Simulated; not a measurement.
# AlGaP2 (zincblende [001] superlattice): band gap by G0W0 on LDA, part 2 of 2

Wanted: the gap of AlGaP2 (zincblende [001] superlattice) with a many-body correction, and the time that it takes.

LDA, then G0W0 on it, plane waves, PAW. Known limits of the many-body steps: finite bands, screening cutoff and k mesh; no spin-orbit coupling in G0W0; d shells not analysed.

So far. Step 2 (Bands along the symmetry lines): Over mesh and path the gap is 1.151 eV, from k = Γ to k = (0.000, 0.000, 0.500), and equal within 1 meV to the least direct gap at k = Γ.

**3. The quasiparticle correction**

G0W0 replaces the xc potential by a self-energy built once from the orbitals of the start. Levels are corrected in the window of bands that the input names, at points of the mesh.

This step: G0W0 on LDA, plane waves, PAW.

The input, input.yaml:

```yaml
crystal:
  lattice:
    - [3.8299841235, 0.0, 0.0]
    - [0.0, 3.8299841235, 0.0]
    - [0.0, 0.0, 32.4397634026]
  atoms:
    - { symbol: Ga, position: [0.0, 0.0, 0.0224343853] }
    - { symbol: P, position: [0.5, 0.0, 0.0637954948] }
    - { symbol: Ga, position: [0.5, 0.5, 0.1051226215] }
    - { symbol: P, position: [0.0, 0.5, 0.1464623437] }
    - { symbol: Ga, position: [0.0, 0.0, 0.1878039004] }
    - { symbol: P, position: [0.5, 0.0, 0.2291456451] }
    - { symbol: Ga, position: [0.5, 0.5, 0.2704873897] }
    - { symbol: P, position: [0.0, 0.5, 0.3118289465] }
    - { symbol: Ga, position: [0.0, 0.0, 0.3531686687] }
    - { symbol: P, position: [0.5, 0.0, 0.3944957954] }
    - { symbol: Ga, position: [0.5, 0.5, 0.4358569048] }
    - { symbol: P, position: [0.0, 0.5, 0.4773690039] }
    - { symbol: Al, position: [0.0, 0.0, 0.5191990442] }
    - { symbol: P, position: [0.5, 0.0, 0.5611632729] }
    - { symbol: Al, position: [0.5, 0.5, 0.6031584752] }
    - { symbol: P, position: [0.0, 0.5, 0.6451568191] }
    - { symbol: Al, position: [0.0, 0.0, 0.6871513693] }
    - { symbol: P, position: [0.5, 0.0, 0.7291456451] }
    - { symbol: Al, position: [0.5, 0.5, 0.7711399209] }
    - { symbol: P, position: [0.0, 0.5, 0.8131344711] }
    - { symbol: Al, position: [0.0, 0.0, 0.855132815] }
    - { symbol: P, position: [0.5, 0.0, 0.8971280172] }
    - { symbol: Al, position: [0.5, 0.5, 0.9390922459] }
    - { symbol: P, position: [0.0, 0.5, 0.9809222863] }
kpoints:
  mp_grid: { grid: [4, 4, 1] }
hamiltonian:
  xc: lda
scf:
  occupations: { method: fixed }
gw:
  n_empty_bands: 1420
  ecut_chi: 120.0
  qp_bands: [v4, c4]
  qp_kpoints: band_edges
  screening: { model: contour_deformation }
```

Launch:

```
dft run input.yaml --threads 3 --pin off --max-ram 92160MiB --backend cuda --events-out ev --progress --plain --runs-dir out --devices 1 --max-vram 13GiB  # rebuilt from the run's record
```

Numbers of over 12 decimals in the logs are rounded to 6 here.

Log:

```text
GPUs: using 1 of 1 available (devices: 1).
[...]
GPU FFT provider: cuFFT
GPU libraries: cuBLAS 13.8.2, cuFFT 12.4.0, cuSOLVER 12.3.4
Crystal: 24 atoms, lattice volume = 475.852 Å³
Basis set: ecut = 420 eV, 9269 PW (Γ)
Bands: 102, of which v1, the nominal top of the filled ones, is band 78 counted from 1 (77 counted from 0)
Symmetry: 8 space group operations
[...]
k-points: 6 of 16
[...]
GPU buffer pool allocated for 164025 grid points (all kernels)
[...]
SCF iter   1: F=—  HF=-34042.359259 eV  |F-HF|=—  |Δ(HF+E_count)|=         —  Δρ=5.31e-3  dr2=1.15e-1  ethr=1.77e-3  ⟨swp⟩=6.3  Hψ=2225  notcnv=0  defer=124
[...]
SCF iter   8: F=-34042.331720 eV  HF=-34042.331720 eV  |F-HF|=5.17e-9  |Δ(HF+E_count)|=   5.41e-8  Δρ=3.28e-6  dr2=7.02e-8  ethr=6.41e-11  ⟨swp⟩=17.8  Hψ=3768  notcnv=0
SCF 1 converged in 8 iterations: F = -34042.331720 eV  dr2 = 7.02e-8
[...]
NSCF: frozen V_eff on 6 k-points
the band table was solved once the SCF had ended and its energy, with any forces and stress, was formed, with the checks that follow a solve (2577 applications of the Hamiltonian). They found nothing against the state; the energy, forces and stress were not computed again (output.eigenvalues in the input reference)
[...]
G₀W₀ screening: q 1/6
[... further progress lines ...]
[...]
SCF converged after 8 iterations
Free energy (F): -34042.331720 eV
[...]
Internal energy: -34042.331720 eV  (E = F + TS)
E sigma→0 (E₀):  -34042.331720 eV
Fermi energy:    6.239318 eV
[...]
--- Band table (eV; the first three rows and the last of 6) ---
  k-point 0: bands = [... 74 lower, 5.8647, 6.1997, 6.2393, 6.2393, 7.3690, 7.5886, 7.7666, 7.9066, ... 20 higher]
  k-point 1: bands = [... 74 lower, 5.5557, 5.6542, 5.7681, 6.0002, 8.2181, 8.3844, 8.4390, 8.6021, ... 20 higher]
  k-point 2: bands = [... 74 lower, 5.1703, 5.1714, 5.1722, 5.1778, 8.1375, 8.1633, 8.6949, 8.7139, ... 20 higher]
  k-point 5: bands = [... 74 lower, 3.6528, 3.6575, 3.6584, 3.6584, 7.4185, 7.4490, 8.0122, 8.0643, ... 20 higher]
--- G₀W₀: contour deformation, 7 samples at zero and on the imaginary axis and 1 off it, 16 q-points, 1420 empty bands' worth ---
  eigenvalues of the whole cell's RPA ε∞ on this k-mesh (on a slab, of 1 + 4πα/V) = 9.1335, 11.6262, 11.6262; static W/v taken at q = 0 is 0.080645
  bands read: the sum over 1498 bands ends inside a degenerate multiplet in 1 slot, whose members it reads at an even weight; the widest, k=0: bands 1498 to 1499 (counted from 1) at 1/2 each
  gw.qp_kpoints: band_edges: 4 of 6 stored k-points solved, in 1 pass; an edge of the gap read off the rows below is read off those points alone
    valence top: of the k-points left out ik 3 came nearest to being solved in a further pass, in band 78 (counted from 1, as in the quasiparticle table): it holds the edge there only if its correction is more favourable than any solved in that band by at least 1.067 eV; those differ by 0.127 eV
    conduction bottom: of the k-points left out ik 4 came nearest to being solved in a further pass, in band 79 (counted from 1, as in the quasiparticle table): it holds the edge there only if its correction is more favourable than any solved in that band by at least 1.092 eV; those differ by 0.245 eV
    ik  band        ε_KS         Σx   Σc(E_QP)       V_xc       Z   E_QP_lin       E_QP  E_QP is
     0    75      5.8647   -16.5880     1.3752   -14.7929  0.7629     5.4429     5.4448  root
     0    76      6.1997   -16.6329     1.0131   -15.2526  0.7675     5.8313     5.8325  root
     0    77      6.2393   -17.0893     1.2580   -15.4375  0.7659     5.8441     5.8455  root
     0    78      6.2393   -17.0893     1.2580   -15.4375  0.7659     5.8441     5.8455  root
     0    79      7.3690    -5.5042    -3.8407    -9.6362  0.7881     7.6611     7.6602  root
     0    80      7.5886    -6.1562    -3.8793   -10.3409  0.7877     7.8949     7.8939  root
     0    81      7.7666    -7.1552    -3.8894   -11.3440  0.7906     8.0669     8.0660  root
     0    82      7.9066    -6.6660    -3.9601   -10.9739  0.7862     8.2557     8.2544  root
     1    75      5.5557   -16.4176     1.2677   -14.7631  0.7642     5.1674     5.1689  root
     1    76      5.6542   -16.1781     1.5011   -14.1999  0.7591     5.1746     5.1771  root
     1    77      5.7681   -16.7174     1.4488   -14.8425  0.7619     5.3400     5.3420  root
     1    78      6.0002   -17.0674     1.3671   -15.2997  0.7643     5.5978     5.5995  root
     1    79      8.2181    -6.0687    -4.0365   -10.4581  0.7843     8.5724     8.5710  root
     1    80      8.3844    -6.5869    -4.0808   -11.0387  0.7835     8.7570     8.7553  root
     1    81      8.4390    -7.1384    -4.0950   -11.5963  0.7847     8.8034     8.8019  root
     1    82      8.6021    -9.1462    -4.1209   -13.7924  0.7797     9.1304     9.1274  root
     2    75      5.1703   -16.2640     1.4716   -14.3556  0.7601     4.7313     4.7335  root
     2    76      5.1714   -16.7677     1.6810   -14.6568  0.7587     4.7392     4.7415  root
     2    77      5.1722   -16.8142     1.6778   -14.7095  0.7589     4.7429     4.7452  root
     2    78      5.1778   -16.2889     1.4684   -14.3856  0.7603     4.7407     4.7430  root
     2    79      8.1375    -9.2166    -3.9917   -13.7184  0.7828     8.6503     8.6477  root
     2    80      8.1633    -9.2129    -3.9884   -13.7101  0.7827     8.6747     8.6721  root
     2    81      8.6949    -9.0957    -4.1352   -13.7322  0.7773     9.1991     9.1962  root
     2    82      8.7139    -9.0459    -4.1303   -13.6785  0.7774     9.2191     9.2161  root
     5    75      3.6528   -15.7784     2.1033   -13.1625  0.7417     3.1355     3.1402  root
     5    76      3.6575   -15.7373     2.1077   -13.1058  0.7415     3.1289     3.1338  root
     5    77      3.6584   -15.7991     2.1135   -13.1647  0.7420     3.1327     3.1375  root
     5    78      3.6584   -15.7991     2.1135   -13.1647  0.7420     3.1327     3.1375  root
     5    79      7.4185    -5.7950    -3.7069    -9.7670  0.7906     7.6843     7.6837  root
     5    80      7.4490    -5.8536    -3.7081    -9.8256  0.7906     7.7136     7.7129  root
     5    81      8.0122    -6.2413    -3.8253   -10.3346  0.7866     8.2809     8.2802  root
     5    82      8.0643    -6.3658    -3.8316   -10.4648  0.7871     8.3324     8.3316  root
```

It took 1.9 min on 1 × NVIDIA H100 80GB HBM3 (shared by 6 runs) with 3 threads of AMD EPYC 7R13 (Zen 3), shared host; peak memory 5 GiB; 3 min of CPU time.

Numbers from this step:

- bands summed: 1498
- RPA ε∞ on this mesh (eigenvalues): 9.133, 11.63, 11.63
- plane waves in the screening matrix: 1445
- q-points in the mesh: 16
- G0W0 gap over the corrected points: 1.815 eV
- k of the valence top: 0, 0, 0
- k of the conduction bottom: 0, 0, 0
- starting gap on the mesh: 1.130 eV
- Z at the valence top: 0.7659
- Z at the conduction bottom: 0.7881
- least direct G0W0 gap over the corrected points: 1.815 eV

Over 4 of 6 irreducible mesh points the G0W0 gap is 1.815 eV, direct, at k = Γ. The LDA gap of this run on the mesh is 1.130 eV. The two states that bound the G0W0 gap lie that far apart at the start, so the correction of the gap is 1.815 − 1.130 = +0.685 eV. The start of this run differs from the step before in mesh (6×6×2 and 4×4×1).

Labels follow the order of the start: v1 is the top filled band, c1 the lowest empty one; levels that stay degenerate share a row, the window can cut a multiplet, doubted levels are not marked in this list, bands outside the window were not corrected, and the list may be a part of the corrected levels. The levels before and after the correction (eV, zero at the valence-band top of each column):

|  | conduction bottom | valence top |
| --- | --- | --- |
| Kohn-Sham | 1.13 | 0.00 |
| G0W0 | 1.81 | 0.00 |

|  | level | occupation | energy (eV) |
| --- | --- | --- | --- |
| Kohn-Sham | Γ v4 | 2 | -0.375 |
| Kohn-Sham | Γ v3 | 2 | -0.040 |
| Kohn-Sham | Γ v2-v1 | 2 | 0.000 |
| Kohn-Sham | Γ c1 | 0 | 1.130 |
| Kohn-Sham | Γ c2 | 0 | 1.349 |
| Kohn-Sham | Γ c3 | 0 | 1.527 |
| Kohn-Sham | Γ c4 | 0 | 1.667 |
| G0W0 | Γ v4 | 2 | -0.401 |
| G0W0 | Γ v3 | 2 | -0.013 |
| G0W0 | Γ v2-v1 | 2 | 0.000 |
| G0W0 | Γ c1 | 0 | 1.815 |
| G0W0 | Γ c2 | 0 | 2.048 |
| G0W0 | Γ c3 | 0 | 2.220 |
| G0W0 | Γ c4 | 0 | 2.409 |

The parts of the quasiparticle energy for the two states that bound the G0W0 gap, in eV on the run's own scale (QP = start + Σx + Σc − Vxc, with Σc at the quasiparticle energy):

| edge | k | band | start | Σx | Σc | Vxc | Z | QP |
| --- | --- | --- | --- | --- | --- | --- | --- | --- |
| valence top | Γ | 77 | 6.239 | −17.089 | 1.258 | −15.438 | 0.766 | 5.846 |
| conduction bottom | Γ | 79 | 7.369 | −5.504 | −3.841 | −9.636 | 0.788 | 7.660 |

**4. Spin-orbit coupling in LDA**

This run has two-component orbitals with spin-orbit coupling.

This step: DFT, LDA with spin-orbit coupling, plane waves, PAW.

Changes to input.yaml since step 3:

```diff
@@ -31,3 +31,12 @@
 kpoints:
-  mp_grid: { grid: [4, 4, 1] }
+  mp_grid: { grid: [6, 6, 2] }
+  band_path:
+    path:
+      - [0.0, 0.0, 0.0]
+      - [0.0, 0.5, 0.0]
+      - [0.5, 0.5, 0.0]
+      - [0.0, 0.0, 0.5]
+      - [0.0, 0.5, 0.5]
+      - [0.5, 0.5, 0.5]
+    npoints: 1
 hamiltonian:
@@ -35,8 +44,8 @@
 scf:
-  occupations: { method: fixed }
-gw:
-  n_empty_bands: 1420
-  ecut_chi: 120.0
-  qp_bands: [v4, c4]
-  qp_kpoints: band_edges
-  screening: { model: contour_deformation }
+  occupations: { method: fermi_dirac, width: 0.02 }
+  n_extra_bands: 24
+magnetization:
+  noncollinear: true
+  spin_orbit: true
+output:
+  eigenvalues: true
```

Log:

```text
[...]
GPUs: using 1 of 1 available (devices: 1).
[...]
non-collinear run that drives no moment, with spin-orbit: no starting moment large enough to seed its density (crystal.atoms[].spin), no starting occupations that ask for one, no magnetisation constraint and no magnetic field, so the semilocal B_xc is pinned to zero
[...]
GPU FFT provider: cuFFT
GPU libraries: cuBLAS 13.8.2, cuFFT 12.4.0, cuSOLVER 12.3.4
Crystal: 24 atoms, lattice volume = 475.852 Å³
Basis set: ecut = 420 eV, 9269 PW (Γ)
Bands: 180, of which v1, the nominal top of the filled ones, is band 156 counted from 1 (155 counted from 0)
Symmetry: 8 space group operations + 8 with time reversal
[...]
k-points: 20 of 72
Projection manifold: j_resolved (fully-relativistic pseudo-atomic orbitals)
[...]
GPU buffer pool allocated for 164025 grid points (all kernels)
[...]
SCF iter   1: F=—  HF=-34046.880668 eV  |F-HF|=—  |Δ(HF+E_count)|=         —  Δρ=4.43e-2  dr2=1.03e1  dr2_m=0.00e0 (ungated)  ethr=3.10e-3  |M|=0.00e0 ∫|m|=0.00e0 μB  |m|>n=0.0e0 m-floor=0.0e0 τ_xc=0.0e0  β_m=0.30  ⟨swp⟩=8.0  Hψ=19801  notcnv=0  defer=22
[...]
spin=Noncollinear: Resta preconditioning applied to the charge; magnetization (m_x, m_y, m_z) channels mix plain (no charge-response kernel on spin).
SCF iter   2: F=—  HF=-34044.958241 eV  |F-HF|=—  |Δ(HF+E_count)|=    1.92e0  Δρ=3.17e-2  dr2=5.07e0  dr2_m=0.00e0 (ungated)  ethr=3.10e-3  |M|=0.00e0 ∫|m|=0.00e0 μB  |m|>n=0.0e0 m-floor=0.0e0 τ_xc=0.0e0  β_m=0.64  ⟨swp⟩=1.1  Hψ=4173  notcnv=0  defer=156
[...]
SCF iter  10: F=-34043.273875 eV  HF=-34043.273875 eV  |F-HF|=2.02e-8  |Δ(HF+E_count)|=   1.10e-8  Δρ=1.70e-6  dr2=3.02e-8  dr2_m=0.00e0 (ungated)  ethr=6.41e-11  |M|=0.00e0 ∫|m|=0.00e0 μB  |m|>n=0.0e0 m-floor=0.0e0 τ_xc=0.0e0  ⟨swp⟩=14.2  Hψ=14499  notcnv=0
SCF 1 converged in 10 iterations: F = -34043.273875 eV  dr2 = 3.02e-8
[...]
SCF converged after 10 iterations
Magnetization: |M| = 0.0000 μB,  M = (+0.0000, +0.0000, +0.0000) μB
Absolute magnetization: 0.0000 μB (∫|m|)
  site 0: m = (+0.0000, +0.0000, +0.0000) μB, |m| = 0.0000 μB  (R = 0.96 Å)
  site 1: m = (+0.0000, +0.0000, +0.0000) μB, |m| = 0.0000 μB  (R = 0.96 Å)
  site 2: m = (+0.0000, +0.0000, +0.0000) μB, |m| = 0.0000 μB  (R = 0.96 Å)
  site 3: m = (+0.0000, +0.0000, +0.0000) μB, |m| = 0.0000 μB  (R = 0.96 Å)
  site 4: m = (+0.0000, +0.0000, +0.0000) μB, |m| = 0.0000 μB  (R = 0.96 Å)
  site 5: m = (+0.0000, +0.0000, +0.0000) μB, |m| = 0.0000 μB  (R = 0.96 Å)
  site 6: m = (+0.0000, +0.0000, +0.0000) μB, |m| = 0.0000 μB  (R = 0.96 Å)
  site 7: m = (+0.0000, +0.0000, +0.0000) μB, |m| = 0.0000 μB  (R = 0.96 Å)
[...]
site 20: m = (+0.0000, +0.0000, +0.0000) μB, |m| = 0.0000 μB  (R = 0.97 Å)
  site 21: m = (+0.0000, +0.0000, +0.0000) μB, |m| = 0.0000 μB  (R = 0.97 Å)
  site 22: m = (+0.0000, +0.0000, +0.0000) μB, |m| = 0.0000 μB  (R = 0.97 Å)
  site 23: m = (+0.0000, +0.0000, +0.0000) μB, |m| = 0.0000 μB  (R = 0.97 Å)
Free energy (F): -34043.273875 eV
[...]
Internal energy: -34043.273875 eV  (E = F + TS)
E sigma→0 (E₀):  -34043.273875 eV
Fermi energy:    6.809514 eV
[...]
--- Band table (eV; the first three rows and the last of 20) ---
  k-point 0: bands = [... 152 lower, 6.2285, 6.2285, 6.2475, 6.2475, 7.3722, 7.3722, 7.5883, 7.5883, ... 20 higher]
  k-point 1: bands = [... 152 lower, 6.1982, 6.1982, 6.2364, 6.2364, 7.3719, 7.3719, 7.6014, 7.6014, ... 20 higher]
  k-point 2: bands = [... 152 lower, 5.8900, 5.8921, 6.1260, 6.1294, 7.8998, 7.9014, 8.0937, 8.0947, ... 20 higher]
  k-point 19: bands = [... 152 lower, 3.6054, 3.6054, 3.6179, 3.6179, 7.4565, 7.4565, 7.4925, 7.4925, ... 20 higher]
```

Run time: 14 s. Hardware: 1 × NVIDIA H100 80GB HBM3 (shared by 6 runs) with 3 threads; peak memory 1.4 GiB.

Numbers from this step:

```
gap                  : 1.124 eV
valence top at       : Γ
conduction bottom at : Z
least direct gap     : 1.125 eV
```

Over mesh and listed points the gap is 1.124 eV, from k = Γ to k = (0.000, 0.000, 0.500), and equal within 1 meV to the least direct gap at k = Γ. LDA+SOC against LDA: 1.124 − 1.151 = −0.027 eV, with the same mesh, set of files (read in its fully relativistic form for the spin-orbit run) and cutoff, and both edges at the same k points. The spin-orbit run sees mesh and listed points alone, so its gap is an upper bound: the coupling can move an edge off these points, the more so as this crystal has no centre of inversion, and the change over the zone, its sign included where it is small, is not known.

**5. The runs together**

Each gap is the least one over the points named; times are wall times on shared hosts, not benchmarks. A G0W0 time includes the run's own self-consistent start. Runs with listed points see these and the mesh alone, so an edge that moves elsewhere is missed. Rows marked * are further runs, not shown as steps, whose inputs differ from the G0W0 step on the same start in the columns given; solver thresholds can differ too.

| level | mesh | files, cutoff | bands summed, screening | points | gap (eV) | valence top | conduction bottom | least direct gap (eV) | time |
| --- | --- | --- | --- | --- | --- | --- | --- | --- | --- |
| LDA | 6×6×2 | soft_2 PAW, 420 eV | - | mesh and path | 1.151 | Γ | (0.000, 0.000, 0.500) | 1.152 | 18 s |
| LDA+SOC | 6×6×2 | soft_2 PAW, 420 eV | - | mesh and listed points | 1.124 | Γ | (0.000, 0.000, 0.500) | 1.125 | 14 s |
| G0W0@LDA* | 4×4×1 | soft_2 PAW, 420 eV | 437, 48 eV | 4 of 6 irreducible mesh points | 1.574 | Γ | Γ | 1.574 | 25 s |
| G0W0@LDA | 4×4×1 | soft_2 PAW, 420 eV | 1498, 120 eV | 4 of 6 irreducible mesh points | 1.815 | Γ | Γ | 1.815 | 1.9 min |

**6. Summary of results**

```yaml
lda_gap_over_mesh_and_path: 1.151 eV, from k = Γ to k = (0.000, 0.000, 0.500), and equal within 1 meV to the least direct gap at k = Γ
g0w0_lda_gap_over_4_of_6_irreducible_mesh_points: 1.815 eV, direct, at k = Γ
lda_soc_gap_over_mesh_and_listed_points: 1.124 eV
gw_settings: 4×4×1 mesh, 1420 empty bands, screening to 120 eV
known_limits: finite bands, screening cutoff and k mesh; no spin-orbit coupling in G0W0; d shells not analysed
```

Over 4 of 6 irreducible mesh points the G0W0 gap is 1.815 eV, direct, at k = Γ. The LDA gap of this run on the mesh is 1.130 eV. The two states that bound the G0W0 gap lie that far apart at the start, so the correction of the gap is 1.815 − 1.130 = +0.685 eV. The valence state moves by 5.846 − 6.239 = −0.393 eV and the conduction state by 7.660 − 7.369 = +0.291 eV, on the run's own scale; with 437 bands the edge states move by +0.085 and +0.529 eV, so the split between the edges depends on the bands and cutoff. Over mesh and path, LDA puts the conduction bottom at k = (0.000, 0.000, 0.500), which is no corrected point. The start's gap on the mesh of the G0W0 run, 1.130 eV, is no wider than the 1.151 eV found there (the runs differ in mesh (6×6×2 and 4×4×1)), so it is not shown that this mesh misses an edge. Levels at other points were not corrected, so a lower G0W0 gap elsewhere in the zone is not ruled out. From 437 bands and 48 eV to 1498 bands and 120 eV the gap moves by 1.815 − 1.574 = +0.241 eV; bands and screening cutoff rise together, so their parts are not told apart. Two runs can't test a law of convergence, so the limit is not known. LDA+SOC against LDA: 1.124 − 1.151 = −0.027 eV, with the same mesh, set of files (read in its fully relativistic form for the spin-orbit run) and cutoff, and both edges at the same k points. The spin-orbit run sees mesh and listed points alone, so its gap is an upper bound: the coupling can move an edge off these points, the more so as this crystal has no centre of inversion, and the change over the zone, its sign included where it is small, is not known. What spin-orbit coupling does to the G0W0 levels was not computed, so no sum with the G0W0 gap is formed. The G0W0 runs are scalar-relativistic. One-shot GW is known to converge slowly in bands for compounds with shallow d shells. The cell holds Ga; the filling of the d shell and its place against the gap were not analysed here. No pair of G0W0 runs that differ in the mesh alone is shown (4×4×1 is a supercell whose nearest images lie 15 Å apart), so the error from the mesh is not known here. G0W0 is shown with one set of atomic data (soft_2 PAW), so the error from the files is not known here.

[Paths, hosts, dates, memory and timing lines, banners, echoed tables and standing remarks are left out of the program output.]

[Logs are printed without paths, hosts, clocks, repeated set-up lines and the standing remarks that a program may print on its own settings, such as how far it seeks lower states.]

[Runs of the session that timed out or met a known fault of the program may be left out.]

[Cells called generated may have been cut or substituted from an entry of the Crystallography Open Database or the Materials Project.]

[Hosts, paths, dates, database ids (printed as entryN), source tags and the programs' standing remarks are cut or masked in the printed files.]

[Where an RPA ε∞ is given, it is that of the G0W0 mesh and is not shown converged in it. Names of k-points follow the symmetry that the program found, which can be lower than the space group named. Band edges on a path are those of the sampled points; other points can move an edge, and change direct to indirect where valleys lie close.]

[Hybrid gaps are those of their k-mesh and are not shown converged in it.]
